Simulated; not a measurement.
# Simulated STM of Au(110)-(1x2)-Cu surface alloy, part 2 of 3

Wanted: filled- and empty-state images of Au(110)-(1x2)-Cu surface alloy.

Plane-wave DFT, LDA, built-in PAW (the session's first sound run).

So far, work function, upper face (eV): step 2 (relaxing the slab) 5.15.

## Step 3: Band densities for the images

This step: plane-wave DFT, LDA, built-in PAW; Tersoff-Hamann images.

In the Tersoff-Hamann model the current follows the density of the states between the Fermi level and the bias, at the tip's place. That density is a faint tail, so the mesh is dense, empty bands are added and converged tightly, and narrow windows give the spectrum.

File input.yaml:

```yaml
crystal:
  lattice:
    - [8.16, 0.0, 0.0]
    - [0.0, 2.8849956672, 0.0]
    - [0.0, 0.0, 23.0699913345]
  atoms:
    - { symbol: Au, position: [0.0, 0.0, 0.3684440049] }
    - { symbol: Au, position: [0.5, 0.0, 0.3684440049] }
    - { symbol: Au, position: [0.25, 0.5, 0.4309710259] }
    - { symbol: Au, position: [0.75, 0.5, 0.4309710259] }
    - { symbol: Au, position: [0.0, 0.0, 0.4894584433] }
    - { symbol: Au, position: [0.5, 0.0, 0.4898630427] }
    - { symbol: Au, position: [0.2599003686, 0.5, 0.5605646164] }
    - { symbol: Au, position: [0.7400996314, 0.5, 0.5605646164] }
    - { symbol: Au, position: [0.0, 0.0, 0.6069031699] }
    - { symbol: Cu, position: [0.5, 0.0, 0.5980746416] }
kpoints:
  mp_grid: { grid: [8, 20, 1] }
hamiltonian:
  xc: lda
scf:
  occupations: { method: fermi_dirac, width: 0.05 }
  convergence: { dr2_threshold: 1.0e-09 }
  n_extra_bands: 22
efield:
  axis: 3
  dipole_correction: true
  ramp_position: 0.97
  ramp_width: 0.06
output:
  band_densities:
    - { e_range: [-0.1, 0] }
    - { e_range: [-0.5, 0] }
    - { e_range: [-1.0, 0] }
    - { e_range: [0, 0.1] }
    - { e_range: [0, 0.5] }
    - { e_range: [0, 1.0] }
    - { e_range: [-2.0, -1.8] }
    - { e_range: [-1.8, -1.6] }
    - { e_range: [-1.6, -1.4] }
    - { e_range: [-1.4, -1.2] }
    - { e_range: [-1.2, -1.0] }
    - { e_range: [-1.0, -0.8] }
    - { e_range: [-0.8, -0.6] }
    - { e_range: [-0.6, -0.4] }
    - { e_range: [-0.4, -0.2] }
    - { e_range: [-0.2, 0.0] }
    - { e_range: [0.0, 0.2] }
    - { e_range: [0.2, 0.4] }
    - { e_range: [0.4, 0.6] }
    - { e_range: [0.6, 0.8] }
    - { e_range: [0.8, 1.0] }
    - { e_range: [1.0, 1.2] }
    - { e_range: [1.2, 1.4] }
    - { e_range: [1.4, 1.6] }
    - { e_range: [1.6, 1.8] }
    - { e_range: [1.8, 2.0] }
  band_residual_tolerance: 0.0001
  dos: { projected: true, e_range: [-5, 4] }
  write_potential: true
  write_density: true
  volumetric_format: npy
```

Command:

```bash
> dft run input.yaml --threads 4 --pin off --max-ram 6144MiB --backend cpu --events-out ev --progress --plain --runs-dir out
```

Numbers of over 12 decimals in the logs are rounded to 6 here.

The log of the run:

```text
[...]
Crystal: 10 atoms, lattice volume = 543.104 Å³
Basis set: ecut = 420 eV, 10599 PW (Γ)
Bands: 117, of which v1, the nominal top of the filled ones, is band 95 counted from 1 (94 counted from 0)
Symmetry: 4 space group operations
[...]
k-points: 55 of 160
[...]
SCF iter   1: F=—  HF=-122335.844518 eV  |F-HF|=—  |Δ(HF+E_count)|=         —  Δρ=5.40e-3  dr2=2.10e-1  ethr=1.77e-3  p=0.013 e·Å  D=4.36e-3 V/Å  ΔV_dip=-0.10 eV  dr2_dipole=8.17e-3  V_vac-E_F(+/−)=4.92/5.02 eV  ⟨swp⟩=7.9  Hψ=28486  notcnv=0  defer=348
[...]
SCF iter  11: F=-122335.813170 eV  HF=-122335.813170 eV  |F-HF|=4.13e-9  |Δ(HF+E_count)|=   6.04e-8  Δρ=2.75e-7  dr2=6.59e-10  ethr=1.00e-12  p=0.026 e·Å  D=8.72e-3 V/Å  ΔV_dip=-0.20 eV  dr2_dipole=4.59e-12  V_vac-E_F(+/−)=5.14/5.35 eV  ⟨swp⟩=22.1  Hψ=40250  notcnv=0
SCF 1 converged in 11 iterations: F = -122335.813170 eV  dr2 = 6.59e-10
[...]
SCF converged after 11 iterations
Free energy (F): -122335.813170 eV
[...]
Internal energy: -122335.782253 eV  (E = F + TS)
E sigma→0 (E₀):  -122335.797712 eV
Entropy (-TS):   -0.030917 eV (-3.092 meV/atom)
Fermi energy:    2.390947 eV
Dipole field:    D = 0.008722 V/Å  (p = 0.026178 e·Å, saw-weighted, corrected)
Work function:   Φ+ = 5.1443 eV   Φ− = 5.3455 eV
[...]
--- Band table (eV; the first three rows and the last of 55) ---
  k-point 0: bands = [... 91 lower, 0.7626, 0.8066, 0.8261, 1.0302, 1.1774, 1.3904, 2.6747, 3.1083, ... 18 higher]
  k-point 1: bands = [... 91 lower, 0.7979, 0.7995, 0.8615, 1.1153, 1.2547, 1.4157, 2.8858, 3.1637, ... 18 higher]
  k-point 2: bands = [... 91 lower, 0.8236, 0.8314, 1.0723, 1.1374, 1.4943, 1.6037, 3.3164, 3.3912, ... 18 higher]
  k-point 54: bands = [... 91 lower, 2.4972, 2.5421, 2.6528, 3.8221, 3.9334, 4.0165, 4.0539, 5.8415, ... 18 higher]
--- Band densities, each state counted as filled ---
  window                                       electrons  max residual (eV)  cut levels
  e_range: [-0.1, 0]                            0.312500             4.5e-6           0
  e_range: [-0.5, 0]                            1.437500             4.5e-6           0
  e_range: [-1, 0]                              3.487500             4.5e-6           0
  e_range: [0, 0.1]                             0.550000             8.9e-6           0
  e_range: [0, 0.5]                             1.725000             2.2e-5           0
  e_range: [0, 1]                               3.250000             3.4e-5           0
  e_range: [-2, -1.8]                           4.562500             2.5e-6           0
  e_range: [-1.8, -1.6]                         5.450000             2.6e-6           0
  e_range: [-1.6, -1.4]                         4.275000             2.7e-6           0
  e_range: [-1.4, -1.2]                         1.637500             2.6e-6           0
  e_range: [-1.2, -1]                           0.412500             2.1e-6           0
  e_range: [-1, -0.8]                           0.825000             2.4e-6           0
  e_range: [-0.8, -0.6]                         0.925000             2.6e-6           0
  e_range: [-0.6, -0.4]                         0.600000             2.3e-6           0
  e_range: [-0.4, -0.2]                         0.525000             2.4e-6           0
  e_range: [-0.2, 0]                            0.612500             4.5e-6           0
  e_range: [0, 0.2]                             0.725000             8.9e-6           0
  e_range: [0.2, 0.4]                           0.612500             2.2e-5           0
  e_range: [0.4, 0.6]                           0.500000             3.3e-5           0
  e_range: [0.6, 0.8]                           0.562500             3.1e-5           0
  e_range: [0.8, 1]                             0.850000             3.4e-5           0
  e_range: [1, 1.2]                             0.737500             3.4e-5           0
  e_range: [1.2, 1.4]                           0.850000             2.7e-5           0
  e_range: [1.4, 1.6]                           0.512500             1.9e-5           0
  e_range: [1.6, 1.8]                           0.725000             2.1e-5           0
  e_range: [1.8, 2]                             0.862500             1.4e-5           0
```

It took 4.9 min on 4 threads of Arm Neoverse N1, shared host; peak memory 3.9 GiB.

Numbers from this step:

```
energy at zero smearing        : -122335.7977 eV
work function, upper face      : 5.144 eV
work function, lower face      : 5.346 eV
dipole along the normal        : 0.02618 e·Å
decay constant at -0.1 V       : 1.331 Å⁻¹
decay constant at -0.5 V       : 1.291 Å⁻¹
decay constant at -1 V         : 1.272 Å⁻¹
decay constant at +0.1 V       : 1.281 Å⁻¹
decay constant at +0.5 V       : 1.288 Å⁻¹
decay constant at +1 V         : 1.145 Å⁻¹
step between the vacuum levels : -0.2012 eV
```

Tip height over the top atom over a1 and a2. Constant current at the density 1.477e-05 e/Å^3, sample bias +0.5 V.

Ten even steps from '_' (3.32 Å) to '@' (3.72 Å):
```
@@@@@@%%**++--::..__....::::------::::....__..::--++**%%@@@@
@@@@@@%%**++--::..__....::::------::::....__..::--++**%%@@@@
@@@@%%##**++--::..____..::::------::::..____..::--++**##%%@@
@@@@%%##**==--..______..::::------::::..______..--==**##%%@@
@@@@%%##**==--..______....::::--::::....______..--==**##%%@@
@@%%%%##**==::..______....::::--::::....______..::==**##%%%%
%%%%%%##++==::..______....::::::::::....______..::==++##%%%%
%%%%%%##++==::..________..::::::::::..________..::==++##%%%%
%%%%##**++==::..________..::::::::::..________..::==++**##%%
%%%%##**++==::..________..::::::::::..________..::==++**##%%
%%%%##**++==::..________..::::::::::..________..::==++**##%%
%%%%%%##++==::..________..::::::::::..________..::==++##%%%%
%%%%%%##++==::..______....::::::::::....______..::==++##%%%%
@@%%%%##**==::..______....::::--::::....______..::==**##%%%%
@@@@%%##**==--..______....::::--::::....______..--==**##%%@@
@@@@%%##**==--..______..::::------::::..______..--==**##%%@@
@@@@%%##**++--::..____..::::------::::..____..::--++**##%%@@
@@@@@@%%**++--::..__....::::------::::....__..::--++**%%@@@@
@@@@@@%%**++--::..__....::::------::::....__..::--++**%%@@@@
@@@@@@%%**++--::..__....::::------::::....__..::--++**%%@@@@
```
Columns: a1 from 0 to 0.967; rows upwards: a2 from 0 to 0.95.

Tip height over the top atom over a1 and a2. Constant current at the density 4.944e-05 e/Å^3, sample bias +1 V.

Ten even steps from '0' (3.29 Å) to '9' (3.76 Å):
```
999875421000111211100012457899
999875421000111211100012457899
999875321000111111100012357899
999865321000111111100012356899
998765321000011111000012356789
998765320000011111000002356789
998765320000011111000002356789
998765310000011111000001356789
998764310000011111000001346789
998764310000011111000001346789
998764310000011111000001346789
998765310000011111000001356789
998765320000011111000002356789
998765320000011111000002356789
998765321000011111000012356789
999865321000111111100012356899
999875321000111111100012357899
999875421000111211100012457899
999875421000111211100012457899
999875421000111211100012457899
```
Columns: a1 from 0 to 0.967; rows upwards: a2 from 0 to 0.95.

Tip height over the top atom over a1 and a2. Constant current at the density 1.367e-05 e/Å^3, sample bias -0.5 V.

Values in Å, 12 rows by 16 columns, each cell a mean:
```
3.71 3.67 3.59 3.48 3.40 3.37 3.38 3.41 3.42 3.40 3.37 3.37 3.43 3.53 3.63 3.70
3.71 3.67 3.58 3.48 3.39 3.36 3.38 3.40 3.41 3.39 3.37 3.37 3.43 3.53 3.63 3.69
3.70 3.66 3.57 3.47 3.39 3.36 3.37 3.40 3.41 3.39 3.36 3.36 3.42 3.52 3.62 3.68
3.68 3.64 3.56 3.46 3.38 3.35 3.37 3.39 3.40 3.38 3.35 3.36 3.41 3.51 3.60 3.67
3.67 3.63 3.55 3.45 3.37 3.34 3.36 3.39 3.39 3.38 3.35 3.35 3.40 3.50 3.59 3.66
3.67 3.63 3.55 3.45 3.37 3.34 3.36 3.38 3.39 3.37 3.35 3.35 3.40 3.49 3.59 3.65
3.67 3.63 3.55 3.45 3.37 3.34 3.36 3.39 3.39 3.37 3.35 3.35 3.40 3.50 3.59 3.66
3.68 3.64 3.56 3.46 3.38 3.35 3.36 3.39 3.40 3.38 3.35 3.35 3.41 3.50 3.60 3.66
3.69 3.65 3.57 3.47 3.38 3.35 3.37 3.40 3.40 3.38 3.36 3.36 3.42 3.51 3.61 3.67
3.70 3.66 3.58 3.48 3.39 3.36 3.38 3.40 3.41 3.39 3.37 3.37 3.42 3.52 3.62 3.69
3.71 3.67 3.59 3.48 3.40 3.36 3.38 3.41 3.41 3.40 3.37 3.37 3.43 3.53 3.63 3.70
3.72 3.68 3.59 3.49 3.40 3.37 3.38 3.41 3.42 3.40 3.37 3.37 3.43 3.54 3.64 3.70
```
Columns: a1 from 0 to 0.967; rows upwards: a2 from 0 to 0.95.

Tip height over the top atom over a1 and a2. Constant current at the density 4.559e-05 e/Å^3, sample bias -1 V.

Ten even steps from '_' (3.33 Å) to '@' (3.72 Å):
```
@@@@@@%%**++--::..____....::::::::::....____..::--++**%%@@@@
@@@@@@%%**++--::..______..::::::::::..______..::--++**%%@@@@
@@@@@@%%**++--::..______..::::::::::..______..::--++**%%@@@@
@@@@%%##**++--..________....::::::....________..--++**##%%@@
@@@@%%##**==--..________....::::::....________..--==**##%%@@
@@@@%%##**==--..________....::::::....________..--==**##%%@@
@@@@%%##**==--..________......::......________..--==**##%%@@
@@%%%%##**==::..________......::......________..::==**##%%%%
@@%%%%##++==::..__________..........__________..::==++##%%%%
@@%%%%##++==::..__________..........__________..::==++##%%%%
@@%%%%##++==::..__________..........__________..::==++##%%%%
@@%%%%##**==::..________......::......________..::==**##%%%%
@@@@%%##**==--..________......::......________..--==**##%%@@
@@@@%%##**==--..________....::::::....________..--==**##%%@@
@@@@%%##**==--..________....::::::....________..--==**##%%@@
@@@@%%##**++--..________....::::::....________..--++**##%%@@
@@@@@@%%**++--::..______..::::::::::..______..::--++**%%@@@@
@@@@@@%%**++--::..______..::::::::::..______..::--++**%%@@@@
@@@@@@%%**++--::..____....::::::::::....____..::--++**%%@@@@
@@@@@@%%**++--::..____....::::::::::....____..::--++**%%@@@@
```
Columns: a1 from 0 to 0.967; rows upwards: a2 from 0 to 0.95.

Density over a1 and a2. Constant height 3.5 Å over the top atom, sample bias -0.1 V.

Ten even steps from '0' (0.77 × 1e-6 e/Å³) to '9' (1.41 × 1e-6 e/Å³):
```
988653100001233333210000135688
988643100001233333210000134688
998643100001233433210000134689
998643100001233433210000134689
998643100001234443210000134689
998643100001234443210000134689
998642100001234443210000124689
998642100001234443210000124689
998642100001234443210000124689
998642100001234443210000124689
998642100001234443210000124689
998642100001234443210000124689
998642100001234443210000124689
998643100001234443210000134689
998643100001234443210000134689
998643100001233433210000134689
998643100001233433210000134689
988643100001233333210000134688
988653100001233333210000135688
988653100001233333210000135688
```
Columns: a1 from 0 to 0.967; rows upwards: a2 from 0 to 0.95.

Table of local density of states 4 A over the top atom by energy, zero at the Fermi level; values in e/(Å³ eV):

```
energy (eV)  mean over the cell  over Cu (atom 10)  over Au (atom 9)
      -1.90              6.4e-7             5.1e-7            8.0e-7
      -1.70              3.9e-6             1.8e-6            1.1e-5
      -1.50              4.4e-6             3.6e-6            1.1e-5
      -1.30              1.4e-6             1.1e-6            2.6e-6
      -1.10              2.9e-6             1.8e-6            5.2e-6
      -0.90              2.5e-5             1.8e-5            4.4e-5
      -0.70              1.6e-5             1.6e-5            2.4e-5
      -0.50              9.4e-6             6.1e-6            1.7e-5
      -0.30              8.0e-6             8.0e-6            1.2e-5
      -0.10              5.7e-6             3.1e-6            1.1e-5
      -0.05              2.7e-6             2.5e-6            3.7e-6
       0.05              1.4e-5             1.5e-5            2.2e-5
       0.10              8.7e-6             8.7e-6            1.4e-5
       0.30              5.1e-6             2.6e-6            1.0e-5
       0.50              7.0e-6             6.6e-6            1.1e-5
       0.70              1.2e-5             4.2e-6            2.8e-5
       0.90              4.5e-5             3.5e-5            7.3e-5
       1.10              5.4e-5             3.9e-5            9.4e-5
       1.30              7.4e-5             5.4e-5            1.3e-4
       1.50              5.6e-5             5.9e-5            8.2e-5
       1.70              7.3e-5             8.5e-5            9.2e-5
       1.90              5.2e-5             5.3e-5            7.5e-5
```

States from 0 to 0.1 eV. Table of planar mean of the window's density by height over the top atom:

```csv
height over the top atom (Å),planar mean of the window's density (e/Å³)
1.50,5.6e-4
1.75,3.3e-4
2.00,1.9e-4
2.25,1.1e-4
2.50,6.0e-5
2.75,3.3e-5
3.00,1.8e-5
3.25,9.5e-6
3.50,5.1e-6
3.75,2.7e-6
4.00,1.4e-6
4.25,7.4e-7
4.50,3.9e-7
4.75,2.0e-7
5.00,1.1e-7
5.25,5.5e-8
5.50,2.9e-8
5.75,1.5e-8
6.00,7.8e-9
6.25,4.1e-9
6.50,2.1e-9
6.75,1.1e-9
7.00,5.9e-10
7.25,3.1e-10
```

Projected DOS per atom over height of the atomic layer and energy from the Fermi level. Layers: Au2 Au2 Au2 Au2 CuAu from below.

Ten even steps from '_' (0.09 states/eV) to '@' (5.76 states/eV), each cell a mean:
```
__________
__________
__________
__________
__________
__________
__________
__________
__________
__________
__________
__________
________..
....::::@@
====::::++
++--::::==
++--------
++::--::--
--::::--::
==----==::
--==--++::
::--::--..
```
Columns: height of the atomic layer (Å) from 8.5 to 13.9 (not evenly spaced); rows upwards: energy from the Fermi level (eV) from -4.97 to 3.92.

Band density in the ca plane at fractional y = 0.000, with atoms of Au and Cu within 0.2 Å of it.

Ten steps, logarithmic in the rise over the least value, from '0' (0.00 × 1e-2 Å⁻³) to '9' (4.18 × 1e-2 Å⁻³), each cell a mean:
```
00000123465311356653103564310000000000000000
00000124454211355553112454310000000000000000
00000123432111233432112343210000000000000000
00000112332221122221112222210000000000000000
00000012222222222222222222100000000000000000
00000012222222222222222222100000000000000000
00000112232222222222222222110000000000000000
00000123332222222222222332210000000000000000
00001234443211244442122343210000000000000000
00001234555311366662114763210000000000000000
00001233565311356652016993210000000000000000
00001234566311356662015883210000000000000000
00001234454211355552113443210000000000000000
00001134433211233322122333210000000000000000
00000123332222222222222332110000000000000000
00000112222222222222222222100000000000000000
00000012222222222222222222100000000000000000
00000112222222122221122222110000000000000000
00000123332211223332112233210000000000000000
00000123443111244443112454310000000000000000
00000134455211356553112564310000000000000000
00000123565301246642103564310000000000000000
```
Columns run along c (16.0 Å, from fractional 0.23 to 0.93 of the cell), rows up along a (8.2 Å). Atoms in or near the plane, at fractional coordinates: Au at (0.37, 0.00), Au at (0.37, 0.50), Au at (0.49, 0.00), Au at (0.49, 0.50), Au at (0.61, 0.00), Cu at (0.60, 0.50).

Band density in the ca plane at fractional y = 0.000, with atoms of Au and Cu within 0.2 Å of it.

Ten steps, logarithmic in the rise over the least value, from '0' (0.00 Å⁻³) to '9' (0.22 Å⁻³), each cell a mean:
```
00002345565412456554214665542100000000000000
00001244444211344443112454432100000000000000
00001233332111222332111233321000000000000000
00000122222111222221112222211000000000000000
00000011121222221111222222110000000000000000
00000011111222221111222222110000000000000000
00000112222122221111222222110000000000000000
00000123332111222221122222210000000000000000
00001234433211233332112333211000000000000000
00001345455311355553124764321000000000000000
00001345576412456654126995421000000000000000
00001345565412456653126885321000000000000000
00001244444211344442113443321000000000000000
00001233332111222222122233210000000000000000
00000122222112222211122222110000000000000000
00000011122222221111222222110000000000000000
00000011111222221111222222110000000000000000
00000112222122222211122222210000000000000000
00001123332111222222111233221000000000000000
00001234433211233332112344321100000000000000
00001345455312455554213564432100000000000000
00012345676412466654225675542100000000000000
```
Columns run along c (16.0 Å, from fractional 0.23 to 0.93 of the cell), rows up along a (8.2 Å). Atoms in or near the plane, at fractional coordinates: Au at (0.37, 0.00), Au at (0.37, 0.50), Au at (0.49, 0.00), Au at (0.49, 0.50), Au at (0.61, 0.00), Cu at (0.60, 0.50).

Band density in the ca plane at fractional y = 0.000, with atoms of Au and Cu within 0.2 Å of it.

Ten steps, logarithmic in the rise over the least value, from '0' (0.00 × 1e-1 Å⁻³) to '9' (7.97 × 1e-1 Å⁻³), each cell a mean:
```
00001245455411455554114554542100000000000000
00001234333201233332112343332100000000000000
00000123221101111221101222221000000000000000
00000111111111111111111112110000000000000000
00000001111111111111111111100000000000000000
00000001111111111111111111100000000000000000
00000011111111111111111111100000000000000000
00000112221101111111111122110000000000000000
00001123332101123321111232210000000000000000
00001234444311344443124764321000000000000000
00001245565411456664137996421000000000000000
00001244455411455553136885421000000000000000
00001234333201234432112443211000000000000000
00000122221101111211111222110000000000000000
00000111111111111111111111110000000000000000
00000001111111111111111111100000000000000000
00000001111111111111111111100000000000000000
00000011111111111111111111110000000000000000
00000122221101111111111122211000000000000000
00001233332101122322101333321000000000000000
00001244444311344443113454432100000000000000
00001345565411466664125665542100000000000000
```
Columns run along c (16.0 Å, from fractional 0.23 to 0.93 of the cell), rows up along a (8.2 Å). Atoms in or near the plane, at fractional coordinates: Au at (0.37, 0.00), Au at (0.37, 0.50), Au at (0.49, 0.00), Au at (0.49, 0.50), Au at (0.61, 0.00), Cu at (0.60, 0.50).

By hand: a state at energy E under a flat barrier decays with κ = 0.512 √(barrier in eV) Å⁻¹. For the window at +0.1 V the mean barrier is 5.14 − (+0.05) = 5.09 eV, so κ = 1.16 Å⁻¹ for states at the zone centre; the fit gives 1.28 Å⁻¹. It is larger, as for states with momentum along the surface, which decay faster.

Over the biases and setpoints the corrugation runs from 0.23 to 0.47 Å.

[end of part 2 of 3]

[Logs are printed without paths, hosts, clocks, repeated set-up lines and the standing remarks that a program may print on its own settings, such as how far it seeks lower states.]

[Hosts, paths, dates, database ids (printed as entryN), source tags and the programs' standing remarks are cut or masked in the printed files.]
